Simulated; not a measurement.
# Al-Os-Al stack of (100) layers: lattice stability ahead of a resistivity run

Question: is the lattice of Al-Os-Al stack of (100) layers stable, and if so, what are its coupling constant and resistivity?

Program: an electronic-structure code. Level of theory: DFT LDA, scalar-relativistic, plane waves, PAW. Results are calculated unless marked as measured.

### 1. Set-up

The cell holds 3 atoms: 2 Al and 1 Os. Its edges and angles: a = 2.709 Å, b = 2.709 Å, c = 14.832 Å, α = 90.0°, β = 90.0°, γ = 90.0°. Vacuum lies along c.

### 2. Rough relaxation

Large forces or a large pressure at the start call for a first relaxation with loose thresholds.

The input, input.yaml:

```yaml
crystal:
  lattice:
    - [2.70946, 0.0, 0.0]
    - [0.0, 2.70946, 0.0]
    - [0.0, 0.0, 14.83176]
  atoms:
    - { symbol: Al, position: [0.0, 0.0, 0.37082588] }
    - { symbol: Os, position: [0.5, 0.5, 0.5] }
    - { symbol: Al, position: [0.0, 0.0, 0.62917412] }
  periodic: [true, true, false]
kpoints:
  mp_grid: { grid: [8, 8, 1] }
hamiltonian:
  xc: lda
scf:
  occupations: { method: gaussian, width: 0.1 }
output:
  forces: true
  stress: true
  eigenvalues: true
relax:
  adjacent_minimum: "off"
  f_tol: 0.05
  max_steps: 80
  cell: { stress_2d_tol: 0.02 }
```

Command:

```console
$ dft run input.yaml --threads 8 --pin off --max-ram 16384MiB --backend cpu --events-out ev --progress --plain --runs-dir out
```

Numbers of over 12 decimals in the logs are rounded to 6 here.

What it wrote:

```text
Warning: crystal.periodic: the lattice vector that does not repeat stood 0.000° off the slab's normal, 14.832 Å along it as the deck builds it. The run solves the slab on a vector along the normal, 31.464 Å long, with every atom where it was (on the deck's vector they left 11.00 Å outside them, and the widest stretch free of ions among them is 1.92 Å). A fractional position that the run reports is one of the run's ce [...]
The last accepted step is kept in <dir> (removed where the run ends without a failure and the disk answers)
crystal.periodic: the lattice vector that does not repeat stood 0.000° off the slab's normal, 14.832 Å along it as the deck builds it. The run solves the slab on a vector along the normal, 31.464 Å long, with every atom where it was (on the deck's vector they left 11.00 Å outside them, and the widest stretch free of ions among them is 1.92 Å). A fractional position that the run reports is one of the run's cell, which [...]
Engine: dft, aarch64-unknown-linux-gnu
Pseudopotentials: kind: paw
Pseudopotential: Al, paw, valence charge 3, recommended cutoff 420 eV (normal), Al.paw
Pseudopotential: Os, paw, valence charge 16, recommended cutoff 420 eV (normal), Os.paw
Functional definition: SPW92
  exchange = slater_x
  correlation = pw_c
Crystal: 3 atoms, lattice volume = 230.979 Å³
Basis set: ecut = 420 eV, 4597 PW (Γ)
Bands: 15, of which v1, the nominal top of the filled ones, is band 11 counted from 1 (10 counted from 0)
Symmetry: 16 space group operations
Space group: P4/mmm (ITA 123), of the structure as read, at distance tolerance 6.1e-5 Å
k-points: 15 of 64
Non-local potential: Al, projectors of the file, l = 0: 2, l = 1: 2, l = 2: 1
Non-local potential: Os, projectors of the file, l = 0: 3, l = 1: 2, l = 2: 2, l = 3: 1
PAW form: soft (Blöchl's): semilocal exchange-correlation on the pseudo side does not see the compensation charge
PAW frozen core: Al, regenerated for the run's functional, and the local potential with it (the file was generated under x = pbe(κ = 0.804, μ = 0.219515), c = pbe(β = 0.066725))
PAW frozen core: Os, regenerated for the run's functional, and the local potential with it (the file was generated under x = pbe(κ = 0.804, μ = 0.219515), c = pbe(β = 0.066725))
PAW one-centre angular grid: Al, 110 points (default); XC on 64 Gauss nodes
PAW one-centre angular grid: Os, 590 points (default); XC on 64 Gauss nodes
Initial density: superposition of atomic densities (neutral atoms: chi_scale 0, normalization atom), corrected by the library's trained network
Initial wavefunctions: pseudopotential atomic-orbital guess
Functional: x = slater, c = lda
SCF iter   1: F=—  HF=-12143.066079 eV  |F-HF|=—  |Δ(HF+E_count)|=         —  Δρ=4.92e-3  dr2=1.50e-1  ethr=1.77e-3  ⟨swp⟩=13.9  Hψ=2336  notcnv=0
preconditioner: auto → LDOS  [metal: Δε(μ)=0.006 eV  Ē_g=6.134 eV  σ=0.100 eV  W_gap=0.04  n_scr=18 (ndim 8)  ℏωp=9.1 eV  f_vac=0.724  D(μ)=2.64/eV (n_scr^D=14)  β→1.0]
SCF iter   2: F=—  HF=-12143.045159 eV  |F-HF|=—  |Δ(HF+E_count)|=   2.09e-2  Δρ=1.29e-3  dr2=2.83e-3  ethr=6.83e-4  ⟨swp⟩=2.7  Hψ=431  notcnv=0  defer=1
SCF iter   3: F=—  HF=-12143.046508 eV  |F-HF|=—  |Δ(HF+E_count)|=   1.35e-3  Δρ=3.54e-4  dr2=4.15e-4  ethr=1.29e-5  ⟨swp⟩=3.7  Hψ=545  notcnv=0  defer=1
SCF iter   4: F=—  HF=-12143.046476 eV  |F-HF|=—  |Δ(HF+E_count)|=   3.19e-5  Δρ=1.85e-4  dr2=9.09e-5  ethr=1.89e-6  ⟨swp⟩=3.2  Hψ=499  notcnv=0  defer=1
SCF iter   5: F=—  HF=-12143.046479 eV  |F-HF|=—  |Δ(HF+E_count)|=   2.68e-6  Δρ=6.14e-5  dr2=9.78e-6  ethr=4.13e-7  ⟨swp⟩=3.8  Hψ=497  notcnv=0  defer=1
SCF iter   6: F=—  HF=-12143.046479 eV  |F-HF|=—  |Δ(HF+E_count)|=   1.39e-8  Δρ=1.42e-5  dr2=6.09e-7  ethr=4.45e-8  ⟨swp⟩=3.2  Hψ=466  notcnv=0  defer=1
iter 7 did not close the SCF: its close was put off until two iterations running show no level that it waits for move by more than its bar (scf_convergence_deferred on its scf_iter line)
SCF iter   7: F=-12143.046479 eV  HF=-12143.046479 eV  |F-HF|=4.58e-9  |Δ(HF+E_count)|=   2.10e-7  Δρ=4.00e-6  dr2=4.47e-8  ethr=4.55e-10  ⟨swp⟩=14.1  Hψ=1648  notcnv=0
iter 8 did not close the SCF: its close was put off until two iterations running show no level that it waits for move by more than its bar (scf_convergence_deferred on its scf_iter line)
SCF iter   8: F=-12143.046479 eV  HF=-12143.046479 eV  |F-HF|=1.33e-10  |Δ(HF+E_count)|=   2.15e-8  Δρ=5.26e-7  dr2=6.31e-10  ethr=2.03e-10  ⟨swp⟩=3.8  Hψ=949  notcnv=0
SCF iter   9: F=-12143.046479 eV  HF=-12143.046479 eV  |F-HF|=2.91e-11  |Δ(HF+E_count)|=  1.29e-10  Δρ=4.47e-8  dr2=4.45e-12  ethr=2.87e-12  ⟨swp⟩=2.1  Hψ=884  notcnv=0
SCF 1 converged in 9 iterations: F = -12143.046479 eV  dr2 = 4.45e-12
  greatest PAW one-centre occupation: 1.000 electrons in one spin orbital (limit 2), on the Os atom at site 1 (counted from 0), in its partial waves of l = 0
relax step   1: F+E_penalty+E_count = -12143.04647920 eV  Δ(F+E_penalty+E_count) = +0.000e0 eV  max|allowed force component| = 8.925e-1 eV/Å  Δτ_max = 0.0000 Å  P = -2.140 N/m  Ω = 230.979 Å³  fix = [c, alpha, beta]  reactions: c +0.000 N/m  (9 SCF iters, dr2 threshold 1.00e-7 eV, accepted)
Crystal: 3 atoms, lattice volume = 233.020 Å³
Basis set: ecut = 420 eV, 4653 PW (Γ)
Initial density: handed on by an earlier stage of this run
Initial wavefunctions: those handed on with the density
SCF iter   1: F=—  HF=-12143.587643 eV  |F-HF|=—  |Δ(HF+E_count)|=         —  Δρ=1.63e-2  dr2=3.03e0  ethr=3.10e-3  ⟨swp⟩=14.7  Hψ=2075  notcnv=0
preconditioner: auto → LDOS  [insulator: Δε(μ)=0.136 eV  Ē_g=6.793 eV  σ=0.100 eV  W_gap=0.66  n_scr=18 (ndim 8)  ℏωp=9.1 eV  f_vac=0.738  D(μ)=1.05/eV (n_scr^D=8)  ε∞_Penn≈2.8  β→1.0]
SCF iter   2: F=—  HF=-12144.268672 eV  |F-HF|=—  |Δ(HF+E_count)|=   6.81e-1  Δρ=3.07e-2  dr2=1.32e1  ethr=3.10e-3  ⟨swp⟩=4.4  Hψ=607  notcnv=0  defer=4  recentre
SCF iter   3: F=—  HF=-12143.293113 eV  |F-HF|=—  |Δ(HF+E_count)|=   9.76e-1  Δρ=3.93e-3  dr2=1.63e-1  ethr=3.10e-3  ⟨swp⟩=4.3  Hψ=571  notcnv=0  defer=4
SCF iter   4: F=—  HF=-12143.282472 eV  |F-HF|=—  |Δ(HF+E_count)|=   1.06e-2  Δρ=1.39e-3  dr2=2.57e-2  ethr=7.42e-4  ⟨swp⟩=2.7  Hψ=439  notcnv=0  defer=2
SCF iter   5: F=—  HF=-12143.280468 eV  |F-HF|=—  |Δ(HF+E_count)|=   2.00e-3  Δρ=4.43e-4  dr2=3.35e-3  ethr=1.17e-4  ⟨swp⟩=1.9  Hψ=271  notcnv=0  defer=2
SCF iter   6: F=—  HF=-12143.280290 eV  |F-HF|=—  |Δ(HF+E_count)|=   1.78e-4  Δρ=2.99e-4  dr2=3.93e-4  ethr=1.52e-5  ⟨swp⟩=3.2  Hψ=411  notcnv=0  defer=2
[...]
SCF 3 converged in 9 iterations: F = -12143.461073 eV  dr2 = 1.75e-8
relax step   3: F+E_penalty+E_count = -12143.46107327 eV  Δ(F+E_penalty+E_count) = -1.808e-1 eV  max|allowed force component| = 1.791e-1 eV/Å  Δτ_max = 0.1928 Å  P = +7.086 N/m  Ω = 247.980 Å³  energy of the carried Pulay correction = -1.133e-3 eV  fix = [c, alpha, beta]  reactions: c +0.000 N/m  (9 SCF iters, dr2 threshold 3.00e-7 eV, accepted)
[... from here on, the SCF cycles and remarks between the steps are left out ...]
relax step   4: F+E_penalty+E_count = -12143.59025424 eV  Δ(F+E_penalty+E_count) = -1.292e-1 eV  max|allowed force component| = 4.485e-1 eV/Å  Δτ_max = 0.1524 Å  P = +2.124 N/m  Ω = 271.842 Å³  energy of the carried Pulay correction = -2.595e-3 eV  fix = [c, alpha, beta]  reactions: c +0.000 N/m  (7 SCF iters, dr2 threshold 3.00e-7 eV, accepted)
relax step   5: F+E_penalty+E_count = -12143.58063329 eV  Δ(F+E_penalty+E_count) = +9.621e-3 eV  max|allowed force component| = 5.359e-1 eV/Å  Δτ_max = 0.0829 Å  P = -1.995 N/m  Ω = 273.012 Å³  energy of the carried Pulay correction = -2.663e-3 eV  fix = [c, alpha, beta]  (11 SCF iters, dr2 threshold 3.00e-7 eV, rejected (line search))
relax step   6: F+E_penalty+E_count = -12143.60697930 eV  Δ(F+E_penalty+E_count) = -1.673e-2 eV  max|allowed force component| = 7.596e-2 eV/Å  Δτ_max = 0.0238 Å  P = -0.090 N/m  Ω = 274.099 Å³  energy of the carried Pulay correction = -2.726e-3 eV  fix = [c, alpha, beta]  reactions: c +0.000 N/m  (13 SCF iters, accepted)
relax step   7: F+E_penalty+E_count = -12143.60813488 eV  Δ(F+E_penalty+E_count) = -1.156e-3 eV  max|allowed force component| = 1.580e-2 eV/Å  Δτ_max = 0.0144 Å  P = +0.054 N/m  Ω = 272.392 Å³  energy of the carried Pulay correction = -2.627e-3 eV  fix = [c, alpha, beta]  reactions: c +0.000 N/m  (6 SCF iters, dr2 threshold 3.00e-7 eV, accepted)
relax step   8: F+E_penalty+E_count = -12143.60815842 eV  Δ(F+E_penalty+E_count) = -2.354e-5 eV  max|allowed force component| = 4.972e-3 eV/Å  Δτ_max = 0.0031 Å  P = -0.015 N/m  Ω = 272.818 Å³  energy of the carried Pulay correction = -2.652e-3 eV  fix = [c, alpha, beta]  reactions: c +0.000 N/m  (6 SCF iters, dr2 threshold 3.74e-9 eV, accepted)
relax step   9: F+E_penalty+E_count = -12143.61832771 eV  Δ(F+E_penalty+E_count) = -1.017e-2 eV  max|allowed force component| = 3.851e-3 eV/Å  Δτ_max = 0.0000 Å  P = +0.225 N/m  Ω = 272.818 Å³  fix = [c, alpha, beta]  reactions: c +0.000 N/m  stress off target by 2.25e-1 N/m on what of the cell is left free  SCF on the basis re-selected at this cell (its energy is not comparable with the rows above)  (9 SCF iters)
relax step  10: F+E_penalty+E_count = -12143.61843652 eV  Δ(F+E_penalty+E_count) = -1.088e-4 eV  max|allowed force component| = 5.098e-4 eV/Å  Δτ_max = 0.0020 Å  P = +0.029 N/m  Ω = 273.445 Å³  energy of the carried Pulay correction = -3.933e-5 eV  fix = [c, alpha, beta]  reactions: c +0.000 N/m  (6 SCF iters, dr2 threshold 6.59e-8 eV, accepted)
relax step  11: F+E_penalty+E_count = -12143.61843342 eV  Δ(F+E_penalty+E_count) = +3.093e-6 eV  max|allowed force component| = 7.404e-5 eV/Å  Δτ_max = 0.0003 Å  P = +0.002 N/m  Ω = 273.536 Å³  energy of the carried Pulay correction = -4.508e-5 eV  fix = [c, alpha, beta]  reactions: c +0.000 N/m  (6 SCF iters, dr2 threshold 1.12e-9 eV, accepted)
iter 1 solved again at ethr=1.40e-7 eV; its pass at ethr=3.10e-3 eV (dr2=3.09e-5 eV) is discarded
SCF iter   1: F=—  HF=-12143.618244 eV  |F-HF|=—  |Δ(HF+E_count)|=         —  Δρ=2.39e-5  dr2=4.02e-8  ethr=1.40e-7  ⟨swp⟩=6.7  Hψ=3281  notcnv=0
preconditioner: auto → LDOS  [insulator: Δε(μ)=0.126 eV  Ē_g=6.321 eV  σ=0.100 eV  W_gap=0.58  n_scr=16 (ndim 8)  ℏωp=8.4 eV  f_vac=0.751  D(μ)=2.66/eV (n_scr^D=12)  ε∞_Penn≈2.8  β→1.0]
SCF iter   2: F=—  HF=-12143.618473 eV  |F-HF|=—  |Δ(HF+E_count)|=   2.30e-4  Δρ=8.65e-7  dr2=2.95e-9  ethr=1.83e-10  ⟨swp⟩=5.2  Hψ=693  notcnv=0
SCF iter   3: F=—  HF=-12143.618473 eV  |F-HF|=—  |Δ(HF+E_count)|=   7.54e-8  Δρ=2.34e-7  dr2=7.72e-10  ethr=1.34e-11  ⟨swp⟩=3.5  Hψ=447  notcnv=0
SCF iter   4: F=—  HF=-12143.618473 eV  |F-HF|=—  |Δ(HF+E_count)|=   7.95e-8  Δρ=1.41e-7  dr2=2.36e-10  ethr=3.51e-12  ⟨swp⟩=3.1  Hψ=370  notcnv=0
SCF iter   5: F=—  HF=-12143.618473 eV  |F-HF|=—  |Δ(HF+E_count)|=   1.23e-9  Δρ=1.49e-7  dr2=1.06e-10  ethr=1.07e-12  ⟨swp⟩=3.5  Hψ=483  notcnv=0
SCF iter   6: F=—  HF=-12143.618473 eV  |F-HF|=—  |Δ(HF+E_count)|=  9.44e-10  Δρ=2.54e-8  dr2=3.40e-12  ethr=1.00e-12  ⟨swp⟩=2.6  Hψ=336  notcnv=0
SCF iter   7: F=-12143.618473 eV  HF=-12143.618473 eV  |F-HF|=1.64e-11  |Δ(HF+E_count)|=   1.43e-9  Δρ=1.47e-8  dr2=2.46e-12  ethr=1.00e-12  ⟨swp⟩=14.7  Hψ=1744  notcnv=0
SCF 12 converged in 7 iterations: F = -12143.618473 eV  dr2 = 2.46e-12
relax step  12: F+E_penalty+E_count = -12143.61847322 eV  Δ(F+E_penalty+E_count) = -3.980e-5 eV  max|allowed force component| = 7.906e-5 eV/Å  Δτ_max = 0.0000 Å  P = +0.002 N/m  Ω = 273.536 Å³  fix = [c, alpha, beta]  reactions: c +0.000 N/m  stress off target by 1.56e-3 N/m on what of the cell is left free  SCF on the basis re-selected at this cell (its energy is not comparable with the rows above)  (7 SCF iters)
basis re-selected at this cell: Δ(F+E_penalty+E_count) = -3.980e-5 eV, ΔP = -0.000 N/m vs the last step (what re-selecting the basis moved, of the pressure what is left beyond the Pulay correction that the steps carried, after the strain that the cell walked since its last selection, with what the two solves' SCF thresholds leave and, on support functions, any second-order correction that the steps lacked; it is no m [...]
SCF converged after 7 iterations
Free energy (F): -12143.618473 eV
Harris-Foulkes:  -12143.618473 eV  (|F-HF|=1.64e-11)
Internal energy: -12143.605162 eV  (E = F + TS)
E sigma→0 (E₀):  -12143.611817 eV
Entropy (-TS):   -0.013312 eV (-4.437 meV/atom)
Fermi energy:    -3.944183 eV
--- Per-component energies (eV) ---
  E_band       = -582.095670
  E_kinetic    = 616.156097
  E_local      = -35876.558422  (includes V_loc(G=0)·N_el)
  E_nonlocal   = 27.276436
  E_hartree    = 17610.108387
  E_xc         = -344.749389
  E_vxc        = -343.737637  (∫ρ·V_xc dr)
  E_paw        = -9635.407914  (= ΣΔE_a)
  E_vpaw       = -225.449028  (= ΣTr[D̂ρ^β])
  E_aug_tail   = -0.000084  (compensation charges beyond the density's cutoff)
  E_ewald      = 15459.095561
  E_core_change = 0.474167  (= ΣΔE_core)
  E_smearing   = -0.013312  (= −TS)
  E_closure    = 0.000000  (closes the sum)
  Σ components = -12143.618473   (vs F -12143.618473, Δ=0.00e0)
--- Forces (eV/Å), atoms counted from 1 ---
  atom   1  Al     0.00000000     0.00000000     0.00007906
  atom   2  Os     0.00000000     0.00000000     0.00000000
  atom   3  Al    -0.00000000     0.00000000    -0.00007906
  max |Σ_I F_I| component: 6.62e-24 eV/Å
--- 2D stress c σ (N/m, compression-positive) ---
        0.001561       0.000000       0.000000
        0.000000       0.001561       0.000000
        0.000000       0.000000       0.000000
  P = ½ c Tr σ = 0.0016 N/m
--- Band table (eV; the first three rows and the last of 15) ---
  k-point 0: bands = [... 7 lower, -8.6301, -5.2594, -5.2594, -4.1830, -3.8498, -3.3196, -0.3902, -0.1500]
  k-point 1: bands = [... 7 lower, -8.4591, -5.7515, -5.1889, -4.3611, -4.0891, -2.8963, -0.1862, 0.1152]
  k-point 2: bands = [... 7 lower, -7.9570, -6.3869, -5.3109, -5.0108, -3.9797, -2.3929, -1.2802, 0.5390]
  k-point 14: bands = [... 7 lower, -5.9790, -5.4475, -5.4475, -2.8665, -2.0005, -1.4607, -0.5628, 0.2780]
--- Relaxed structure (10 steps of the walk, 9 accepted, 2 SCFs on fresh bases) ---
  F+E_penalty+E_count = -12143.61847322 eV   max|allowed force component| = 7.906e-5 eV/Å   (the final SCF, on the basis selected at the relaxed cell)
  cell:  # Å, volume = 273.5359 Å³
    - [2.948516, 0, 0.0]
    - [0, 2.948516, 0.0]
    - [0.0, 0.0, 31.463518]
  atoms:
    - { symbol: Al, position: [0, 0, 0.191019] }
    - { symbol: Os, position: [0.5, 0.5, 0.235698] }
    - { symbol: Al, position: [0, 0, 0.280376] }
```

It took 8.1 s on 8 threads of Arm Neoverse V2, shared host; peak memory 0.61 GiB.

Step by step:

```tsv
step	energy less that of the first step (eV)	largest force component (eV/Å)	volume (Å³)
1	0.0000	0.8925	230.98
2	-0.2338	0.1841	233.02
3	-0.4146	0.1791	247.98
4	-0.5438	0.4485	271.84
5	-0.5342	0.5359	273.01
6	-0.5605	0.0760	274.10
7	-0.5617	0.0158	272.39
8	-0.5617	0.0050	272.82
9*	-0.5718	0.0039	272.82
10	-0.5720	0.0005	273.45
11	-0.5720	0.0001	273.54
12*	-0.5720	0.0001	273.54
```

Relaxation steps marked * repeat the geometry before them on a plane-wave basis chosen anew for their cell, so energy and pressure can jump there. Relaxation step 5 was tried and not accepted.

The run keeps the 16 symmetry operations that it works with, so distortions that break them were not tested.

```tsv
cell as run	before	after	change
a (Å)	2.709	2.949	+8.8 %
b (Å)	2.709	2.949	+8.8 %
```

The atoms that moved most (Å, along periodic axes as changes of fractional coordinates times the final cell, across vacuum about the mean position):

```tsv
atom	dx	dy	dz	length
Al1	0.000	0.000	0.510	0.510
Al3	0.000	0.000	-0.510	0.510
```

Final coordinates:

```cif
data_structure
_symmetry_space_group_name_H-M 'P 1'
_symmetry_Int_Tables_number 1
_cell_length_a 2.9485
_cell_length_b 2.9485
_cell_length_c 31.4635
_cell_angle_alpha 90.000
_cell_angle_beta 90.000
_cell_angle_gamma 90.000
_cell_volume 273.54
loop_
_atom_site_label
_atom_site_type_symbol
_atom_site_fract_x
_atom_site_fract_y
_atom_site_fract_z
_atom_site_occupancy
Al1 Al 0.00000 0.00000 0.19102 1
Os2 Os 0.50000 0.50000 0.23570 1
Al3 Al 0.00000 0.00000 0.28038 1
```

Numbers from this step:

| Quantity | Value |
| --- | --- |
| metallic on mesh | yes |
| gap on the k-mesh | 0 eV |

The relaxation ends with a largest force component of 7.9e-5 eV/Å.

[end of part 1 of 3]

[Logs are printed without paths, hosts, clocks, repeated set-up lines and the standing remarks that a program may print on its own settings, such as how far it seeks lower states.]

[Hosts, paths, dates, database ids (printed as entryN), source tags and the programs' standing remarks are cut or masked in the printed files.]
